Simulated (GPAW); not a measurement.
# Work function of ZrGe2As4 monolayer at several levels

Wanted: work functions and dipole of ZrGe2As4 monolayer, with the cost of each level.

Main program and level: GPAW 26.7.0; GPAW, PAW setups; layer in a repeated cell with vacuum, relaxation of atoms and in-plane cell, in the first sound run; inputs show where later runs differ.

Report form: the programs' logs are mostly left out.

## (1) The structure

The cell holds 7 atoms: 4 As, 2 Ge and 1 Zr. Cell: a = 3.730 Å, b = 3.730 Å, c = 27.770 Å, α = 90.0°, β = 90.0°, γ = 120.0°. Vacuum lies along c.

Structure file:

```cif
data_structure
_symmetry_space_group_name_H-M 'P 1'
_symmetry_Int_Tables_number 1
_cell_length_a 3.7300
_cell_length_b 3.7300
_cell_length_c 27.7703
_cell_angle_alpha 90.000
_cell_angle_beta 90.000
_cell_angle_gamma 120.000
_cell_volume 334.60
loop_
_atom_site_label
_atom_site_type_symbol
_atom_site_fract_x
_atom_site_fract_y
_atom_site_fract_z
_atom_site_occupancy
As1 As 0.00000 0.00000 0.32409 1
Ge2 Ge 0.33333 0.66667 0.35516 1
As3 As 0.33333 0.66667 0.43871 1
Zr4 Zr 0.00000 0.00000 0.50000 1
As5 As 0.33333 0.66667 0.56130 1
Ge6 Ge 0.33333 0.66667 0.64484 1
As7 As 0.00000 0.00000 0.67591 1
```

## (2) Relaxing the atoms

Forces are removed first; all later runs use this geometry.

Input file run.py:

```python
import json
import numpy as np
from ase import Atoms
from ase.filters import FrechetCellFilter
from ase.optimize import BFGS
from gpaw import GPAW, PW

slab = Atoms(
    ['As', 'Ge', 'As', 'Zr', 'As', 'Ge', 'As'],
    positions=[
        [0.00000, 0.00000, 9.00000],
        [-0.00000, 2.15352, 9.86300],
        [-0.00000, 2.15352, 12.18300],
        [0.00000, 0.00000, 13.88517],
        [-0.00000, 2.15352, 15.58734],
        [-0.00000, 2.15352, 17.90734],
        [0.00000, 0.00000, 18.77034]],
    cell=[[3.73, 0.0, 0.0], [-1.865, 3.23027, 0.0], [0.0, 0.0, 27.7703]],
    pbc=[True, True, True])

slab.calc = GPAW(mode=PW(600), xc='PBE', kpts={'size': (9, 9, 1), 'gamma': True},
                 occupations={'name': 'fermi-dirac', 'width': 0.05}, nbands='200%',
                 convergence={'density': 1e-05}, maxiter=200,
                 symmetry={'tolerance': 1e-3}, txt='slab.txt')
result = {}
# The in-plane cell is free; stress needs a cell that repeats along all three vectors
path = []
opt = BFGS(FrechetCellFilter(slab, mask=[1, 1, 0, 0, 0, 1]), maxstep=0.2)
opt.attach(lambda: path.append((slab.get_potential_energy(), slab.positions.tolist(), slab.get_forces().tolist())))
result['relaxed'] = bool(opt.run(fmax=0.02, steps=45))
result['path'] = path
result['cell'] = slab.cell.tolist()
print('in-plane lattice', slab.cell.cellpar().round(4)[[0, 1, 5]])
energy = slab.get_potential_energy()
fermi = slab.calc.get_fermi_level()
v = slab.calc.get_electrostatic_potential().mean((0, 1)) - fermi
n = slab.calc.get_pseudo_density().mean((0, 1))
L = slab.cell[2, 2]
z = np.arange(len(v)) * L / len(v)
low, high = slab.positions[:, 2].min(), slab.positions[:, 2].max()
below, above = np.interp([low - 6.8, high + 6.8], z, v)
slopes = [np.interp(x, z, np.gradient(v, z)) for x in (low - 6.8, high + 6.8)]
eps = np.array([[slab.calc.get_eigenvalues(k, s) for k in range(len(slab.calc.get_ibz_k_points()))]
                for s in range(slab.calc.get_number_of_spins())]) - fermi
top, bottom = eps[eps < 0].max(), eps[eps > 0].min()
dipole = slab.get_dipole_moment()[2]
print(f'energy {energy:.4f} eV, Fermi level {fermi:.4f} eV, dipole {dipole:.5f} e A')
print(f'potential 6.8 A off the faces, from the Fermi level: lower {below:.4f} eV, upper {above:.4f} eV')
print(f'slope of the potential there: lower {slopes[0]:.5f}, upper {slopes[1]:.5f} eV/A')
print(f'nearest levels on the mesh: {top:.4f} and {bottom:.4f} eV')
print('magnetic moment', round(slab.get_magnetic_moment(), 3))
result.update(energy=energy, fermi=fermi, dipole=dipole, below=below, above=above, slopes=slopes, edges=[top, bottom],
              z=z.tolist(), v=v.tolist(), n=n.tolist(), positions=slab.positions.tolist(),
              forces=slab.get_forces(apply_constraint=False).tolist(), moments=slab.get_magnetic_moments().tolist())
json.dump(result, open('result.json', 'w'))
```

Launch:

```console
OMP_NUM_THREADS=1 OPENBLAS_NUM_THREADS=1 python run.py
```

It took 27 min on 1 thread of Arm Neoverse V2, shared host; peak memory 0.65 GiB.

This step gave:

```
dipole along the normal                    : 0.002538 e·Å
levels nearest the Fermi level on the mesh : -0.1875, 0.007325 eV from the Fermi level
```

The electrostatic potential energy of an electron (without an applied field's), less the Fermi level, planar mean oscillates, so the rows of the table below give means over windows of 1.82 Å about each position, cut where the curve ends. Its maxima inside the range that stand out by 2 % of the span (Å: eV): 9.4: -8.54, 11.2: 2.70, 13.0: -4.59, 14.8: -4.59, 16.6: 2.70, 18.4: -8.55. Its minima: 8.9: -12.3, 9.8: -11.8, 12.3: -10.6, 13.9: -15.1, 15.4: -10.6, 18.0: -11.8, 18.9: -12.3.

Table of electrostatic potential energy of an electron (without an applied field's), less the Fermi level, planar mean by z; means over each step:

| z (Å) | electrostatic potential energy of an electron (without an applied field's), less the Fermi level, planar mean (eV) |
| --- | --- |
| 0.91 | 5.08 |
| 2.73 | 5.08 |
| 4.55 | 5.08 |
| 6.37 | 4.96 |
| 8.19 | -3.37 |
| 10.01 | -6.60 |
| 11.83 | -3.35 |
| 13.65 | -9.39 |
| 15.47 | -5.36 |
| 17.29 | -3.61 |
| 19.11 | -6.71 |
| 20.93 | 4.62 |
| 22.75 | 5.07 |
| 24.57 | 5.08 |
| 26.39 | 5.08 |

The pseudo valence density, planar mean oscillates, so the rows of the table below give means over windows of 1 Å about each position, cut where the curve ends. Its maxima inside the range that stand out by 2 % of the span (Å: e/Å³): 8.3: 0.230, 9.4: 0.389, 10.4: 0.198, 12.0: 0.223, 13.9: 0.832, 15.8: 0.223, 17.4: 0.198, 18.4: 0.389, 19.4: 0.230. Its minima: 8.7: 0.162, 9.9: 0.0631, 11.1: 0.105, 12.3: 0.154, 15.4: 0.154, 16.7: 0.105, 17.9: 0.0631, 19.1: 0.162.

The pseudo valence density, planar mean by z; means over each step:

| z (Å) | pseudo valence density, planar mean (e/Å³) |
| --- | --- |
| 5 | 6.6e-5 |
| 6 | 0.00106 |
| 7 | 0.0167 |
| 8 | 0.149 |
| 9 | 0.272 |
| 10 | 0.169 |
| 11 | 0.127 |
| 12 | 0.189 |
| 13 | 0.344 |
| 14 | 0.644 |
| 15 | 0.281 |
| 16 | 0.178 |
| 17 | 0.140 |
| 18 | 0.210 |
| 19 | 0.238 |
| 20 | 0.107 |
| 21 | 0.00881 |
| 22 | 5.5e-4 |
| 23 | 3.5e-5 |

The relaxation lowered the energy of the cell by 1.35 eV (energies extrapolated to zero smearing; the optimiser's log prints free energies). The largest force left on a free atom is 0.014 eV/Å.

## (3) Plane waves, PBE

The work function is the vacuum plateau of the electrostatic potential less the Fermi level; a dipole layer lets the two faces have plateaus of their own.

This step: GPAW, PAW setups; slab in vacuum (GPAW 26.7.0).

The cell differs from the one that the last finished run ended in (c 27.770 → 28.231 Å).

Edit run.py of step 2 so:

```diff
@@ -3,4 +3,2 @@
 from ase import Atoms
-from ase.filters import FrechetCellFilter
-from ase.optimize import BFGS
 from gpaw import GPAW, PW
@@ -10,25 +8,18 @@
     positions=[
-        [0.00000, 0.00000, 9.00000],
-        [-0.00000, 2.15352, 9.86300],
-        [-0.00000, 2.15352, 12.18300],
-        [0.00000, 0.00000, 13.88517],
-        [-0.00000, 2.15352, 15.58734],
-        [-0.00000, 2.15352, 17.90734],
-        [0.00000, 0.00000, 18.77034]],
-    cell=[[3.73, 0.0, 0.0], [-1.865, 3.23027, 0.0], [0.0, 0.0, 27.7703]],
-    pbc=[True, True, True])
+        [-0.00000, 0.00000, 9.00000],
+        [-0.00000, 2.23805, 10.11960],
+        [-0.00000, 2.23805, 12.57247],
+        [0.00000, -0.00000, 14.11531],
+        [-0.00000, 2.23805, 15.65816],
+        [-0.00000, 2.23805, 18.11102],
+        [0.00000, 0.00000, 19.23063]],
+    cell=[[3.87641, -0.0, 0.0], [-1.9382, 3.35706, 0.0], [0.0, 0.0, 28.2306]],
+    pbc=[True, True, False])
 
-slab.calc = GPAW(mode=PW(600), xc='PBE', kpts={'size': (9, 9, 1), 'gamma': True},
+slab.calc = GPAW(mode=PW(400), xc='PBE', kpts={'size': (9, 9, 1), 'gamma': True},
                  occupations={'name': 'fermi-dirac', 'width': 0.05}, nbands='200%',
                  convergence={'density': 1e-05}, maxiter=200,
+                 poissonsolver={'dipolelayer': 'xy'},
                  symmetry={'tolerance': 1e-3}, txt='slab.txt')
 result = {}
-# The in-plane cell is free; stress needs a cell that repeats along all three vectors
-path = []
-opt = BFGS(FrechetCellFilter(slab, mask=[1, 1, 0, 0, 0, 1]), maxstep=0.2)
-opt.attach(lambda: path.append((slab.get_potential_energy(), slab.positions.tolist(), slab.get_forces().tolist())))
-result['relaxed'] = bool(opt.run(fmax=0.02, steps=45))
-result['path'] = path
-result['cell'] = slab.cell.tolist()
-print('in-plane lattice', slab.cell.cellpar().round(4)[[0, 1, 5]])
 energy = slab.get_potential_energy()
```

The job ended after 70 s (1 thread; peak memory 0.28 GiB).

This step gave:

* dipole along the normal: 0.002234 e·Å
* levels nearest the Fermi level on the mesh: -0.1877, 0.007070 eV from the Fermi level
* upper work function: 5.076 eV
* lower work function: 5.085 eV

The electrostatic potential energy of an electron (without an applied field's), less the Fermi level, planar mean oscillates, so the rows of the table below give means over windows of 1.78 Å about each position, cut where the curve ends. Its maxima inside the range that stand out by 2 % of the span (Å: eV): 9.6: -8.57, 11.4: 2.72, 13.3: -4.60, 15.0: -4.61, 16.8: 2.71, 18.6: -8.58. Its minima: 9.1: -12.3, 10.0: -11.8, 12.5: -10.6, 14.1: -15.1, 15.7: -10.6, 18.2: -11.9, 19.1: -12.3.

Table of electrostatic potential energy of an electron (without an applied field's), less the Fermi level, planar mean by z; means over each step:

z (Å), electrostatic potential energy of an electron (without an applied field's), less the Fermi level, planar mean (eV) and a bar from the least value:
```
     0.89        5.1 ##############################
     2.67        5.1 ##############################
     4.45        5.1 ##############################
     6.23        5.0 ##############################
     8.01        0.4 #####################
     9.79       -9.6 #
    11.57       -0.7 ###################
    13.35       -9.2 ##
    15.13       -8.2 ####
    16.91       -0.2 ####################
    18.69      -10.2 
    20.47        2.4 #########################
    22.25        5.1 ##############################
    24.03        5.1 ##############################
    25.81        5.1 ##############################
    27.59        5.1 ##############################
```

The pseudo valence density, planar mean oscillates, so the rows of the table below give means over windows of 1 Å about each position, cut where the curve ends. Its maxima inside the range that stand out by 2 % of the span (Å: e/Å³): 8.6: 0.230, 9.6: 0.387, 10.7: 0.195, 12.1: 0.225, 14.2: 0.799, 16.1: 0.225, 17.6: 0.195, 18.6: 0.387, 19.7: 0.230. Its minima: 9.0: 0.162, 10.2: 0.0825, 11.3: 0.104, 12.5: 0.154, 15.7: 0.154, 16.9: 0.104, 18.0: 0.0825, 19.2: 0.162.

Pseudo valence density, planar mean against z; means over each step:

```
z (Å)  pseudo valence density, planar mean (e/Å³)
    5                                      3.5e-5
    6                                      5.5e-4
    7                                     0.00894
    8                                       0.107
    9                                       0.238
   10                                       0.210
   11                                       0.140
   12                                       0.178
   13                                       0.282
   14                                       0.639
   15                                       0.346
   16                                       0.190
   17                                       0.128
   18                                       0.171
   19                                       0.271
   20                                       0.148
   21                                      0.0166
   22                                     0.00106
   23                                      6.7e-5
```

The potential is flat to 1.5e-4 eV/Å where it is read, so the vacuum is wide enough.

## (4) Self-consistent run: xc = "vdW-DF2"

The same geometry under vdW-DF2, to see how far the functional moves the levels against the vacuum (the van der Waals functionals take revPBE setups).

Edit run.py of step 3 so:

```diff
@@ -18,3 +18,3 @@
 
-slab.calc = GPAW(mode=PW(400), xc='PBE', kpts={'size': (9, 9, 1), 'gamma': True},
+slab.calc = GPAW(mode=PW(400), xc='vdW-DF2', kpts={'size': (9, 9, 1), 'gamma': True},
                  occupations={'name': 'fermi-dirac', 'width': 0.05}, nbands='200%',
```

The job ended after 2.3 min (1 thread; peak memory 0.5 GiB).

This step gave:

- dipole along the normal: 0.002229 e·Å
- levels nearest the Fermi level on the mesh: -0.06650, 0.1176 eV from the Fermi level
- upper work function: 5.391 eV
- lower work function: 5.399 eV

The electrostatic potential energy of an electron (without an applied field's), less the Fermi level, planar mean oscillates, so the rows of the table below give means over windows of 1.78 Å about each position, cut where the curve ends. Its maxima inside the range that stand out by 2 % of the span (Å: eV): 9.6: -8.58, 11.4: 2.53, 13.3: -4.77, 15.0: -4.77, 16.8: 2.53, 18.6: -8.59. Its minima: 9.1: -12.3, 10.0: -11.9, 12.5: -10.7, 14.1: -15.5, 15.7: -10.7, 18.2: -11.9, 19.1: -12.3.

Electrostatic potential energy of an electron (without an applied field's), less the Fermi level, planar mean against z; means over each step:

| z (Å) | electrostatic potential energy of an electron (without an applied field's), less the Fermi level, planar mean (eV) |
| --- | --- |
| 0.89 | 5.40 |
| 2.67 | 5.40 |
| 4.45 | 5.40 |
| 6.23 | 5.33 |
| 8.01 | 0.496 |
| 9.79 | -9.67 |
| 11.57 | -0.800 |
| 13.35 | -9.41 |
| 15.13 | -8.40 |
| 16.91 | -0.389 |
| 18.69 | -10.3 |
| 20.47 | 2.50 |
| 22.25 | 5.35 |
| 24.03 | 5.39 |
| 25.81 | 5.39 |
| 27.59 | 5.39 |

The pseudo valence density, planar mean oscillates, so the rows of the table below give means over windows of 1 Å about each position, cut where the curve ends. Its maxima inside the range that stand out by 2 % of the span (Å: e/Å³): 8.6: 0.229, 9.6: 0.389, 10.7: 0.195, 12.1: 0.227, 14.2: 0.794, 16.1: 0.227, 17.6: 0.195, 18.6: 0.389, 19.7: 0.229. Its minima: 9.0: 0.161, 10.2: 0.0828, 11.3: 0.102, 12.5: 0.155, 15.7: 0.155, 16.9: 0.102, 18.0: 0.0829, 19.2: 0.161.

Table of pseudo valence density, planar mean by z; means over each step:

```csv
z (Å),"pseudo valence density, planar mean (e/Å³)"
5,6.0e-5
6,7.1e-4
7,0.00970
8,0.107
9,0.237
10,0.211
11,0.138
12,0.178
13,0.283
14,0.637
15,0.347
16,0.191
17,0.126
18,0.171
19,0.271
20,0.147
21,0.0174
22,0.00131
23,1.0e-4
24,1.4e-5
```

Force by atom:

```csv
atom,x (eV/Å),y (eV/Å),z (eV/Å),size
As1,0.000,0.000,-0.530,0.530
Ge2,0.000,0.000,0.005,0.005
As3,0.000,0.000,-0.152,0.152
Zr4,0.000,0.000,0.000,0.000
As5,0.000,0.000,0.152,0.152
Ge6,0.000,0.000,-0.005,0.005
As7,0.000,0.000,0.530,0.530
```

The upper face's work function is 5.391 eV, against 5.076 eV in the first plane-wave PBE run at this geometry.

## (5) OptPBE vdW: xc = "optPBE-vdW"

The same geometry under optPBE-vdW, to see how far the functional moves the levels against the vacuum (the van der Waals functionals take revPBE setups).

Edit run.py of step 4 so:

```diff
@@ -18,3 +18,3 @@
 
-slab.calc = GPAW(mode=PW(400), xc='vdW-DF2', kpts={'size': (9, 9, 1), 'gamma': True},
+slab.calc = GPAW(mode=PW(400), xc='optPBE-vdW', kpts={'size': (9, 9, 1), 'gamma': True},
                  occupations={'name': 'fermi-dirac', 'width': 0.05}, nbands='200%',
```

The job ended after 86 s (1 thread; peak memory 0.5 GiB).

Numbers from this step:

- dipole along the normal: 0.002228 e·Å
- levels nearest the Fermi level on the mesh: -0.02987, 0.08904 eV from the Fermi level
- upper work function: 5.270 eV
- lower work function: 5.278 eV

The upper face's work function is 5.270 eV, against 5.076 eV in the first plane-wave PBE run at this geometry.

## (6) Self-consistent run: xc = "revPBE"

The same geometry under revPBE, to see how far the functional moves the levels against the vacuum.

Edit run.py of step 5 so:

```diff
@@ -18,3 +18,3 @@
 
-slab.calc = GPAW(mode=PW(400), xc='optPBE-vdW', kpts={'size': (9, 9, 1), 'gamma': True},
+slab.calc = GPAW(mode=PW(400), xc='revPBE', kpts={'size': (9, 9, 1), 'gamma': True},
                  occupations={'name': 'fermi-dirac', 'width': 0.05}, nbands='200%',
```

Run time: 70 s. Hardware: 1 thread; peak memory 0.28 GiB.

This step gave:

| Property | Result |
| --- | --- |
| levels nearest the Fermi level on the mesh | -0.01304, 0.07677 eV from the Fermi level |
| upper work function | 4.976 eV |
| lower work function | 4.984 eV |

The upper face's work function is 4.976 eV, against 5.076 eV in the first plane-wave PBE run at this geometry.

## (7) Self-consistent run: xc = "LDA"

The same geometry under LDA, to see how far the functional moves the levels against the vacuum.

Edit run.py of step 6 so:

```diff
@@ -18,3 +18,3 @@
 
-slab.calc = GPAW(mode=PW(400), xc='revPBE', kpts={'size': (9, 9, 1), 'gamma': True},
+slab.calc = GPAW(mode=PW(400), xc='LDA', kpts={'size': (9, 9, 1), 'gamma': True},
                  occupations={'name': 'fermi-dirac', 'width': 0.05}, nbands='200%',
```

Elapsed: 68 s, on 1 thread; peak memory 0.28 GiB.

Numbers from this step:

```yaml
dipole_along_the_normal: 0.002253 e·Å
levels_nearest_the_fermi_level_on_the_mesh: -0.1427, 0.02730 eV from the Fermi level
upper_work_function: 5.333 eV
lower_work_function: 5.341 eV
```

The electrostatic potential energy of an electron (without an applied field's), less the Fermi level, planar mean oscillates, so the rows of the table below give means over windows of 1.78 Å about each position, cut where the curve ends. Its maxima inside the range that stand out by 2 % of the span (Å: eV): 9.6: -8.22, 11.4: 3.05, 13.3: -4.29, 15.0: -4.29, 16.8: 3.05, 18.6: -8.23. Its minima: 9.1: -11.9, 10.0: -11.5, 12.5: -10.3, 14.1: -14.8, 15.7: -10.3, 18.2: -11.5, 19.1: -12.0.

Table of electrostatic potential energy of an electron (without an applied field's), less the Fermi level, planar mean by z; means over each step:

```csv
z (Å),"electrostatic potential energy of an electron (without an applied field's), less the Fermi level, planar mean (eV)"
0.89,5.34
2.67,5.34
4.45,5.34
6.23,5.30
8.01,0.680
9.79,-9.28
11.57,-0.317
13.35,-8.90
15.13,-7.92
16.91,0.102
18.69,-9.90
20.47,2.64
22.25,5.31
24.03,5.33
25.81,5.33
27.59,5.33
```

The upper face's work function is 5.333 eV, against 5.076 eV in the first plane-wave PBE run at this geometry.

## (8) Self-consistent run: xc = "RPBE"

The same geometry under RPBE, to see how far the functional moves the levels against the vacuum.

Edit run.py of step 7 so:

```diff
@@ -18,3 +18,3 @@
 
-slab.calc = GPAW(mode=PW(400), xc='LDA', kpts={'size': (9, 9, 1), 'gamma': True},
+slab.calc = GPAW(mode=PW(400), xc='RPBE', kpts={'size': (9, 9, 1), 'gamma': True},
                  occupations={'name': 'fermi-dirac', 'width': 0.05}, nbands='200%',
```

It took 70 s on 1 thread; peak memory 0.28 GiB.

Numbers from this step:

```yaml
dipole_along_the_normal: 0.002226 e·Å
levels_nearest_the_fermi_level_on_the_mesh: -0.02027, 0.08247 eV from the Fermi level
upper_work_function: 4.974 eV
lower_work_function: 4.983 eV
```

The upper face's work function is 4.974 eV, against 5.076 eV in the first plane-wave PBE run at this geometry.

[end of part 1 of 2]

[Logs are printed without paths, hosts, clocks, repeated set-up lines and the standing remarks that a program may print on its own settings, such as how far it seeks lower states.]

[Hosts, paths, dates, database ids (printed as entryN), source tags and the programs' standing remarks are cut or masked in the printed files.]
